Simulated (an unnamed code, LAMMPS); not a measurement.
# What went wrong? free surface of aqueous N(CH3)4+ and OH-, 6.6 mol of salt per kg of water at 400 K (221 atoms)

Program: the unnamed code. The cell: 20 C, 5 N, 149 H and 47 O.

input.yaml

```yaml
crystal:
  lattice:
    - [11.70752, 0.0, 0.0]
    - [0.0, 11.70752, 0.0]
    - [0.0, 0.0, 26.47101]
  atoms:
    - { symbol: C, position: [0.40249, 0.63202, 0.7536] }
    - { symbol: "N", position: [0.47676, 0.56936, 0.71488] }
    - { symbol: C, position: [0.46455, 0.62237, 0.66243] }
    - { symbol: C, position: [0.60086, 0.58063, 0.73218] }
    - { symbol: C, position: [0.44446, 0.44923, 0.71354] }
    - { symbol: H, position: [0.4477, 0.71644, 0.7586] }
    - { symbol: H, position: [0.40717, 0.58286, 0.78653] }
    - { symbol: H, position: [0.31889, 0.63906, 0.73405] }
    - { symbol: H, position: [0.51088, 0.57665, 0.63472] }
    - { symbol: H, position: [0.49072, 0.71832, 0.66766] }
    - { symbol: H, position: [0.37577, 0.62872, 0.64831] }
    - { symbol: H, position: [0.6046, 0.57324, 0.77287] }
    - { symbol: H, position: [0.64328, 0.65875, 0.71761] }
    - { symbol: H, position: [0.64687, 0.5079, 0.71711] }
    - { symbol: H, position: [0.35458, 0.43404, 0.71626] }
    - { symbol: H, position: [0.48657, 0.40799, 0.74417] }
    - { symbol: H, position: [0.48442, 0.41211, 0.68038] }
    - { symbol: C, position: [0.22175, 0.93963, 0.31876] }
    [... 197 atom lines left out ...]
    - { symbol: O, position: [0.86629, 0.70984, 0.70242] }
    - { symbol: H, position: [0.87839, 0.77015, 0.72958] }
    - { symbol: O, position: [0.48245, 0.00348, 0.53547] }
    - { symbol: H, position: [0.52523, 0.06769, 0.52595] }
    - { symbol: O, position: [0.03054, 0.40357, 0.48434] }
    - { symbol: H, position: [0.01331, 0.48598, 0.48466] }
kpoints:
  mp_grid: { grid: [1, 1, 1] }
hamiltonian:
  xc: pbe
  dispersion: d3bj
scf:
  occupations: { method: fixed }
  mixing: { algorithm: anderson, beta: 1.5, ndim: 1, preconditioner: none }
  max_iter: 50
output:
  forces: true
```

Command:

```bash
dft run input.yaml --threads 8 --pin off --max-ram 15872MiB --backend cpu --events-out ev --progress --plain --runs-dir out
```

What it wrote:

```text
Error: invalid value for `scf.mixing.beta`: must be finite and in (0, 1]; got 1.5
```

Run time: 0.03 s. Hardware: 8 threads of Intel Xeon Platinum 8488C (Sapphire Rapids), shared host; peak memory 0.043 GiB.

Q: Name the fault and the fix.

Mixing far too strong: scf.mixing.algorithm = "anderson", scf.mixing.beta = 1.5, scf.mixing.ndim = 1 and scf.mixing.preconditioner = "none".

The fix is to take out scf.mixing.algorithm and take out scf.mixing.beta.

The program refused it before any cycle.

[Logs are printed without paths, hosts, clocks, repeated set-up lines and the standing remarks that a program may print on its own settings, such as how far it seeks lower states.]

[Hosts, paths, dates, database ids (printed as entryN), source tags and the programs' standing remarks are cut or masked in the printed files.]
